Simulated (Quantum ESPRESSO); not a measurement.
# Energy and gap at +3 % biaxial strain: honeycomb AlAs, 1 layer

**Set-up.** Quantum ESPRESSO 7.5 driven by ASE, PBE, GBRV ultrasoft, ESM (bc1); atomic heights clamped; cell area 14.255 Å² at zero strain.

```tsv
strain (%)	energy (meV a cell)	gap on the mesh (eV)
−3	80.07	2.148
−1.5	20.38	1.970
0	0.00	1.689
+1.5	13.68	1.405
```

**Question.** What are energy and gap at +3 %, and how stiff is the sheet?

**Fit.** About zero, E'' = (20.38 + 13.68 − 2 × 0.00)/1.5² = 15.14 meV per %² and E' = (13.68 − 20.38)/3 = −2.23 meV per %. With E = A K ε², where K = (C11 + C22)/2 + C12 (C11 + C12 for a hexagonal sheet), K = 15.14 × 10/(2 × 14.255) × 16.02 = 85 N/m. The parabola gives E(+3 %) = 0.00 + 3 × (−2.23) + 4.5 × 15.14 = 61.4 meV. Continuing the last slope, the gap is 2 × 1.405 − 1.689 = 1.121 eV.

**Check.** E = 56.7 meV and the gap 1.127 eV. The parabola misses by +4.7 meV, too high, since bonds soften under tension. The gap's line misses by −0.006 eV.

Caveats: Clamped heights stiffen sheets with several planes. Semilocal gap, no spin-orbit coupling.

The run (Quantum ESPRESSO, whole script of 5 runs, PBE, AlAs, k-mesh 12×12×1, cutoff 40 Ry) took 76 s on 2 MPI ranks of Arm Neoverse V2, shared host.

[Logs are printed without paths, hosts, clocks, repeated set-up lines and the standing remarks that a program may print on its own settings, such as how far it seeks lower states.]
